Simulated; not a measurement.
# What W2CO2 monolayer distorts into, part 2 of 3

Aim: this structure of W2CO2 monolayer is to be tested for unstable modes, and one is followed downhill.

DFT PBE, scalar-relativistic, plane waves, PAW; PAW set soft_1.

So far, highest frequency on the path or at a solved wavevector (cm⁻¹): step 2 (the dispersion) 788. Also lowest frequency on the path (cm⁻¹): step 2 -128.

### 6. Relaxing from the distorted cell

Starting from the lowest point found, all atoms and the cell are let go, so that strain and other modes of the same symmetry can join in.

Input file input.yaml:

```yaml
crystal:
  lattice:
    - [3.1120564748, 0.0, 0.0]
    - [-1.0e-10, 5.3902399304, 0.0]
    - [0.0, 0.0, 32.6]
  atoms:
    - { symbol: C, position: [-0.0257064744, 0.0, 0.3067484663] }
    - { symbol: C, position: [0.5257064744, 0.5, 0.3067484663] }
    - { symbol: W, position: [0.0226739576, 0.3333333333, 0.3406406811] }
    - { symbol: W, position: [0.4773260424, 0.8333333333, 0.3406406811] }
    - { symbol: W, position: [0.4773260424, 0.1666666667, 0.2728562514] }
    - { symbol: W, position: [1.0226739576, 0.6666666667, 0.2728562514] }
    - { symbol: O, position: [0.5088079146, 0.1666666667, 0.3754383219] }
    - { symbol: O, position: [0.9911920854, 0.6666666667, 0.3754383219] }
    - { symbol: O, position: [-0.0088079146, 0.3333333333, 0.2380586107] }
    - { symbol: O, position: [0.5088079146, 0.8333333333, 0.2380586107] }
  periodic: [true, true, false]
kpoints:
  mp_grid: { grid: [12, 8, 1] }
hamiltonian:
  xc: pbe
  pseudopotentials: { kind: paw, paw: { folder: soft_1 } }
scf:
  occupations: { method: methfessel_paxton, width: 0.2 }
output:
  forces: true
  stress: true
  eigenvalues: true
  write_density: true
  write_potential: true
  elf: true
  volumetric_format: npy
relax:
  adjacent_minimum: "off"
  f_tol: 0.002
  max_steps: 120
  cell: { stress_2d_tol: 0.005 }
```

The run is started by

```
> dft run input.yaml --threads 4 --pin off --max-ram 16384MiB --backend cpu --events-out ev --progress --plain --runs-dir out
```

Numbers of over 12 decimals in the logs are rounded to 6 here.

Output:

```text
[...]
Crystal: 10 atoms, lattice volume = 546.856 Å³
Basis set: ecut = 420 eV, 10693 PW (Γ), exchange–correlation on 48×80×450 points (8 copies of the dense FFT grid, shifted against one another)
Bands: 54, of which v1, the nominal top of the filled ones, is band 44 counted from 1 (43 counted from 0)
Symmetry: 4 space group operations
[...]
k-points: 35 of 96
[...]
SCF iter   1: F=—  HF=-44325.037770 eV  |F-HF|=—  |Δ(HF+E_count)|=         —  Δρ=7.98e-2  dr2=4.25e1  ethr=3.10e-3  ⟨swp⟩=11.9  Hψ=12703  notcnv=0
[...]
SCF iter  12: F=-44314.020846 eV  HF=-44314.020846 eV  |F-HF|=2.98e-10  |Δ(HF+E_count)|=   4.64e-9  S|Δr|=    0.00e0  Δρ=6.75e-8  dr2=1.82e-11  ethr=1.00e-12  ⟨swp⟩=11.0  Hψ=16630  notcnv=0
SCF 1 converged in 12 iterations: F = -44314.020846 eV  dr2 = 1.82e-11
[...]
relax step   1: F+E_penalty+E_count = -44314.02084605 eV  Δ(F+E_penalty+E_count) = +0.000e0 eV  max|allowed force component| = 1.752e-1 eV/Å  Δτ_max = 0.0000 Å  P = +0.233 N/m  Ω = 546.856 Å³  fix = [c, alpha, beta]  reactions: c +0.000 N/m; alpha +0.000 N/m/rad  (12 SCF iters, dr2 threshold 1.00e-7 eV, accepted)
Crystal: 10 atoms, lattice volume = 548.312 Å³
Basis set: ecut = 420 eV, 10703 PW (Γ), exchange–correlation on 48×80×450 points (8 copies of the dense FFT grid, shifted against one another)
[...]
iter 1 solved again at ethr=5.31e-6 eV; its pass at ethr=3.10e-3 eV (dr2=4.68e-3 eV) is discarded
[...]
SCF iter   5: F=-44314.032775 eV  HF=-44314.032775 eV  |F-HF|=2.87e-7  |Δ(HF+E_count)|=   8.33e-7  S|Δr|=    0.00e0  Δρ=3.69e-6  dr2=5.13e-8  ethr=1.14e-9  ⟨swp⟩=24.6  Hψ=25692  notcnv=0
SCF 2 converged in 5 iterations: F = -44314.032775 eV  dr2 = 5.13e-8
relax step   2: F+E_penalty+E_count = -44314.03277486 eV  Δ(F+E_penalty+E_count) = -1.193e-2 eV  max|allowed force component| = 1.119e-1 eV/Å  Δτ_max = 0.0143 Å  P = -0.022 N/m  Ω = 548.312 Å³  energy of the carried Pulay correction = -7.033e-4 eV  fix = [c, alpha, beta]  reactions: c +0.000 N/m; alpha +0.000 N/m/rad  (5 SCF iters, dr2 threshold 1.00e-6 eV, accepted)
Crystal: 10 atoms, lattice volume = 550.400 Å³
Basis set: ecut = 420 eV, 10763 PW (Γ), exchange–correlation on 48×80×450 points (8 copies of the dense FFT grid, shifted against one another)
[...]
SCF iter   6: F=-44314.056787 eV  HF=-44314.056786 eV  |F-HF|=7.78e-7  |Δ(HF+E_count)|=   1.88e-6  S|Δr|=    0.00e0  Δρ=5.19e-6  dr2=5.83e-8  ethr=9.95e-10  ⟨swp⟩=26.0  Hψ=26385  notcnv=0
SCF 3 converged in 6 iterations: F = -44314.056787 eV  dr2 = 5.83e-8
relax step   3: F+E_penalty+E_count = -44314.05678674 eV  Δ(F+E_penalty+E_count) = -2.401e-2 eV  max|allowed force component| = 2.345e-1 eV/Å  Δτ_max = 0.0530 Å  P = -0.376 N/m  Ω = 550.400 Å³  energy of the carried Pulay correction = -1.709e-3 eV  fix = [c, alpha, beta]  reactions: c +0.000 N/m; alpha +0.000 N/m/rad  (6 SCF iters, dr2 threshold 8.75e-7 eV, accepted)
[... from here on, the SCF cycles and remarks between the steps are left out ...]
relax step   4: F+E_penalty+E_count = -44314.07459086 eV  Δ(F+E_penalty+E_count) = -1.780e-2 eV  max|allowed force component| = 1.569e-1 eV/Å  Δτ_max = 0.0142 Å  P = +0.156 N/m  Ω = 550.787 Å³  energy of the carried Pulay correction = -1.895e-3 eV  fix = [c, alpha, beta]  reactions: c +0.000 N/m; alpha +0.000 N/m/rad  (6 SCF iters, dr2 threshold 1.00e-6 eV, accepted)
relax step   5: F+E_penalty+E_count = -44314.08968992 eV  Δ(F+E_penalty+E_count) = -1.510e-2 eV  max|allowed force component| = 9.962e-2 eV/Å  Δτ_max = 0.0271 Å  P = -0.052 N/m  Ω = 551.733 Å³  energy of the carried Pulay correction = -2.348e-3 eV  fix = [c, alpha, beta]  reactions: c +0.000 N/m; alpha -0.000 N/m/rad  (5 SCF iters, dr2 threshold 1.00e-6 eV, accepted)
relax step   6: F+E_penalty+E_count = -44314.08804823 eV  Δ(F+E_penalty+E_count) = +1.642e-3 eV  max|allowed force component| = 1.270e-1 eV/Å  Δτ_max = 0.0258 Å  P = +0.854 N/m  Ω = 548.611 Å³  energy of the carried Pulay correction = -8.475e-4 eV  fix = [c, alpha, beta]  (5 SCF iters, dr2 threshold 6.20e-7 eV, rejected (line search))
relax step   7: F+E_penalty+E_count = -44314.09325382 eV  Δ(F+E_penalty+E_count) = -3.564e-3 eV  max|allowed force component| = 1.242e-2 eV/Å  Δτ_max = 0.0123 Å  P = -0.086 N/m  Ω = 551.277 Å³  energy of the carried Pulay correction = -2.130e-3 eV  fix = [c, alpha, beta]  reactions: c +0.000 N/m; alpha +0.000 N/m/rad  (10 SCF iters, accepted)
relax step   8: F+E_penalty+E_count = -44314.09351244 eV  Δ(F+E_penalty+E_count) = -2.586e-4 eV  max|allowed force component| = 9.443e-3 eV/Å  Δτ_max = 0.0028 Å  P = +0.038 N/m  Ω = 550.811 Å³  energy of the carried Pulay correction = -1.906e-3 eV  fix = [c, alpha, beta]  reactions: c -0.000 N/m; alpha -0.000 N/m/rad  (5 SCF iters, dr2 threshold 2.12e-8 eV, accepted)
relax step   9: F+E_penalty+E_count = -44314.09346269 eV  Δ(F+E_penalty+E_count) = +4.975e-5 eV  max|allowed force component| = 4.816e-3 eV/Å  Δτ_max = 0.0015 Å  P = +0.026 N/m  Ω = 550.997 Å³  energy of the carried Pulay correction = -1.996e-3 eV  fix = [c, alpha, beta]  reactions: c -0.000 N/m; alpha -0.000 N/m/rad  (5 SCF iters, dr2 threshold 5.57e-9 eV, accepted)
relax step  10: F+E_penalty+E_count = -44314.09345871 eV  Δ(F+E_penalty+E_count) = +3.979e-6 eV  max|allowed force component| = 1.455e-3 eV/Å  Δτ_max = 0.0003 Å  P = +0.002 N/m  Ω = 551.016 Å³  energy of the carried Pulay correction = -2.005e-3 eV  fix = [c, alpha, beta]  reactions: c -0.000 N/m; alpha -0.000 N/m/rad  (4 SCF iters, dr2 threshold 1.45e-9 eV, accepted)
relax step  11: F+E_penalty+E_count = -44314.10049723 eV  Δ(F+E_penalty+E_count) = -7.039e-3 eV  max|allowed force component| = 1.561e-3 eV/Å  Δτ_max = 0.0000 Å  P = +0.072 N/m  Ω = 551.016 Å³  fix = [c, alpha, beta]  reactions: c +0.000 N/m; alpha +0.000 N/m/rad  stress off target by 2.03e-1 N/m on what of the cell is left free  SCF on the basis re-selected at this cell (its energy is not comparable with the rows above)  (9 SCF iters)
relax step  12: F+E_penalty+E_count = -44314.10008866 eV  Δ(F+E_penalty+E_count) = +4.086e-4 eV  max|allowed force component| = 3.354e-2 eV/Å  Δτ_max = 0.0027 Å  P = -0.143 N/m  Ω = 551.838 Å³  energy of the carried Pulay correction = -4.077e-4 eV  fix = [c, alpha, beta]  (5 SCF iters, dr2 threshold 4.91e-8 eV, rejected (line search))
relax step  13: F+E_penalty+E_count = -44314.10060537 eV  Δ(F+E_penalty+E_count) = -1.081e-4 eV  max|allowed force component| = 1.953e-3 eV/Å  Δτ_max = 0.0019 Å  P = +0.001 N/m  Ω = 551.294 Å³  energy of the carried Pulay correction = -1.402e-4 eV  fix = [c, alpha, beta]  reactions: c +0.000 N/m; alpha +0.000 N/m/rad  (8 SCF iters, accepted)
relax step  14: F+E_penalty+E_count = -44314.10063232 eV  Δ(F+E_penalty+E_count) = -2.696e-5 eV  max|allowed force component| = 1.569e-3 eV/Å  Δτ_max = 0.0009 Å  P = +0.017 N/m  Ω = 551.264 Å³  energy of the carried Pulay correction = -1.284e-4 eV  fix = [c, alpha, beta]  reactions: c +0.000 N/m; alpha -0.000 N/m/rad  (5 SCF iters, dr2 threshold 1.17e-9 eV, accepted)
relax step  15: F+E_penalty+E_count = -44314.10061358 eV  Δ(F+E_penalty+E_count) = +1.875e-5 eV  max|allowed force component| = 7.471e-4 eV/Å  Δτ_max = 0.0003 Å  P = -0.001 N/m  Ω = 551.307 Å³  energy of the carried Pulay correction = -1.489e-4 eV  fix = [c, alpha, beta]  reactions: c +0.000 N/m; alpha +0.000 N/m/rad  (5 SCF iters, dr2 threshold 3.74e-10 eV, accepted)
relax step  16: F+E_penalty+E_count = -44314.10078618 eV  Δ(F+E_penalty+E_count) = -1.726e-4 eV  max|allowed force component| = 7.574e-4 eV/Å  Δτ_max = 0.0000 Å  P = -0.000 N/m  Ω = 551.307 Å³  fix = [c, alpha, beta]  reactions: c +0.000 N/m; alpha +0.000 N/m/rad  stress off target by 6.11e-3 N/m on what of the cell is left free  SCF on the basis re-selected at this cell (its energy is not comparable with the rows above)  (7 SCF iters)
relax step  17: F+E_penalty+E_count = -44314.10078446 eV  Δ(F+E_penalty+E_count) = +1.721e-6 eV  max|allowed force component| = 7.535e-5 eV/Å  Δτ_max = 0.0002 Å  P = -0.000 N/m  Ω = 551.311 Å³  energy of the carried Pulay correction = -2.243e-6 eV  fix = [c, alpha, beta]  reactions: c +0.000 N/m; alpha +0.000 N/m/rad  (5 SCF iters, dr2 threshold 4.46e-11 eV, accepted)
[...]
SCF iter   8: F=-44314.100784 eV  HF=-44314.100784 eV  |F-HF|=1.38e-10  |Δ(HF+E_count)|=  5.09e-11  S|Δr|=    0.00e0  Δρ=6.43e-9  dr2=3.49e-13  ethr=1.00e-12  ⟨swp⟩=11.6  Hψ=14467  notcnv=0
SCF 18 converged in 8 iterations: F = -44314.100784 eV  dr2 = 3.49e-13
relax step  18: F+E_penalty+E_count = -44314.10078428 eV  Δ(F+E_penalty+E_count) = +1.854e-7 eV  max|allowed force component| = 7.548e-5 eV/Å  Δτ_max = 0.0000 Å  P = -0.000 N/m  Ω = 551.311 Å³  fix = [c, alpha, beta]  reactions: c +0.000 N/m; alpha +0.000 N/m/rad  stress off target by 5.11e-4 N/m on what of the cell is left free  SCF on the basis re-selected at this cell (its energy is not comparable with the rows above)  (8 SCF iters)
basis re-selected at this cell: Δ(F+E_penalty+E_count) = +1.854e-7 eV, ΔP = -0.000 N/m vs the last step (what re-selecting the basis moved, of the pressure what is left beyond the Pulay correction that the steps carried, after the strain that the cell walked since its last selection, with what the two solves' SCF thresholds leave and, on support functions, any second-order correction that the steps lacked; it is no m [...]
SCF converged after 8 iterations
[...]
Free energy (F): -44314.100784 eV
[...]
Internal energy: -44314.096943 eV  (E = F + TS)
E sigma→0 (E₀):  -44314.099824 eV
Entropy (-TS):   -0.003842 eV (-0.384 meV/atom)
Fermi energy:    -5.825416 eV
[...]
--- Forces (eV/Å), atoms counted from 1 ---
  atom   1  C     -0.00007020    -0.00000000     0.00000000
  atom   2  C      0.00007020     0.00000000     0.00000000
  atom   3  W      0.00000419     0.00007548    -0.00001221
  atom   4  W     -0.00000419     0.00007548    -0.00001221
  atom   5  W     -0.00000419    -0.00007548     0.00001221
  atom   6  W      0.00000419    -0.00007548     0.00001221
  atom   7  O      0.00003691    -0.00005452    -0.00007102
  atom   8  O     -0.00003691    -0.00005452    -0.00007102
  atom   9  O     -0.00003691     0.00005452     0.00007102
  atom  10  O      0.00003691     0.00005452     0.00007102
  max |Σ_I F_I| component: 0.00e0 eV/Å
--- 2D stress c σ (N/m, compression-positive) ---
        0.000456       0.000000       0.000000
        0.000000      -0.000511      -0.000000
        0.000000      -0.000000      -0.000000
  P = ½ c Tr σ = -0.0000 N/m
--- Band table (eV; the first three rows and the last of 35) ---
  k-point 0: bands = [... 40 lower, -8.3482, -8.2965, -7.8941, -6.9261, -5.6535, -5.1962, -4.9260, -4.6303, ... 6 higher]
  k-point 1: bands = [... 40 lower, -8.4181, -7.9402, -7.7574, -6.9269, -5.6859, -5.0517, -4.8590, -4.7339, ... 6 higher]
  k-point 2: bands = [... 40 lower, -8.3844, -7.8103, -7.5205, -6.9327, -5.6619, -5.0124, -4.7204, -4.6810, ... 6 higher]
  k-point 34: bands = [... 40 lower, -8.3712, -8.3712, -5.7619, -5.7619, -4.8715, -4.8715, -4.5497, -4.5497, ... 6 higher]
--- Relaxed structure (15 steps of the walk, 13 accepted, 3 SCFs on fresh bases) ---
  F+E_penalty+E_count = -44314.10078428 eV   max|allowed force component| = 7.548e-5 eV/Å   (the final SCF, on the basis selected at the relaxed cell)
  cell:  # Å, volume = 551.3105 Å³
    - [3.244362, 3.009478299799281e-11, 0]
    - [-4.835164776643092e-11, 5.212540, 0]
    - [0, 0, 32.6]
  atoms:
    - { symbol: C, position: [-0.042958, 0, 0.306748] }
    - { symbol: C, position: [0.542958, 0.5, 0.306748] }
    - { symbol: W, position: [0.043196, 0.338738, 0.340664] }
    - { symbol: W, position: [0.456804, 0.838738, 0.340664] }
    - { symbol: W, position: [0.456804, 0.161262, 0.272833] }
    - { symbol: W, position: [1.043196, 0.661262, 0.272833] }
    - { symbol: O, position: [0.517876, 0.173446, 0.374829] }
    - { symbol: O, position: [0.982124, 0.673446, 0.374829] }
    - { symbol: O, position: [-0.017876, 0.326554, 0.238667] }
    - { symbol: O, position: [0.517876, 0.826554, 0.238667] }
```

Wall time 8.3 min (4 threads of Arm Neoverse V1, shared host); peak memory 1.5 GiB; 33 min of CPU time.

Step by step:

| step | energy less that of the first step (eV) | largest force component (eV/Å) | volume (Å³) |
| --- | --- | --- | --- |
| 1 | 0.0000 | 0.1752 | 546.86 |
| 2 | -0.0119 | 0.1119 | 548.31 |
| 3 | -0.0359 | 0.2345 | 550.40 |
| 4 | -0.0537 | 0.1569 | 550.79 |
| 5 | -0.0688 | 0.0996 | 551.73 |
| 6 | -0.0672 | 0.1270 | 548.61 |
| 7 | -0.0724 | 0.0124 | 551.28 |
| 8 | -0.0727 | 0.0094 | 550.81 |
| 9 | -0.0726 | 0.0048 | 551.00 |
| 10 | -0.0726 | 0.0015 | 551.02 |
| 11* | -0.0797 | 0.0016 | 551.02 |
| 12 | -0.0792 | 0.0335 | 551.84 |
| 13 | -0.0798 | 0.0020 | 551.29 |
| 14 | -0.0798 | 0.0016 | 551.26 |
| 15 | -0.0798 | 0.0007 | 551.31 |
| 16* | -0.0799 | 0.0008 | 551.31 |
| 17 | -0.0799 | 0.0001 | 551.31 |
| 18* | -0.0799 | 0.0001 | 551.31 |

Relaxation steps marked * repeat the geometry before them on a plane-wave basis chosen anew for their cell, so energy and pressure can jump there. Relaxation steps 6, 12 were tried and not accepted.

The run keeps the 4 symmetry operations that it works with, so distortions that break them were not tested.

| cell as run | before | after | change |
| --- | --- | --- | --- |
| a (Å) | 3.112 | 3.244 | +4.3 % |
| b (Å) | 5.390 | 5.213 | -3.3 % |

The atoms that moved most (Å, along periodic axes as changes of fractional coordinates times the final cell, across vacuum about the mean position):

| atom | dx | dy | dz | length |
| --- | --- | --- | --- | --- |
| W3 | 0.067 | 0.028 | 0.001 | 0.072 |
| W5 | -0.067 | -0.028 | -0.001 | 0.072 |
| W6 | 0.067 | -0.028 | -0.001 | 0.072 |
| W4 | -0.067 | 0.028 | 0.001 | 0.072 |
| C1 | -0.056 | 0.000 | 0.000 | 0.056 |
| C2 | 0.056 | 0.000 | 0.000 | 0.056 |
| O7 | 0.029 | 0.035 | -0.020 | 0.050 |
| O9 | -0.029 | -0.035 | 0.020 | 0.050 |

The relaxed structure:

```
C W O
1.0
     3.24436    0.00000    0.00000
     0.00000    5.21254    0.00000
     0.00000    0.00000   32.60000
C W O
2 4 4
Direct
  0.95704 0.00000 0.30675
  0.54296 0.50000 0.30675
  0.04320 0.33874 0.34066
  0.45680 0.83874 0.34066
  0.45680 0.16126 0.27283
  0.04320 0.66126 0.27283
  0.51788 0.17345 0.37483
  0.98212 0.67345 0.37483
  0.98212 0.32655 0.23867
  0.51788 0.82655 0.23867
```

Numbers from this step:

```yaml
area_per_atom: 1.691 Å²
```

(Continued in part 3 of 3.)

[Logs are printed without paths, hosts, clocks, repeated set-up lines and the standing remarks that a program may print on its own settings, such as how far it seeks lower states.]

[Hosts, paths, dates, database ids (printed as entryN), source tags and the programs' standing remarks are cut or masked in the printed files.]
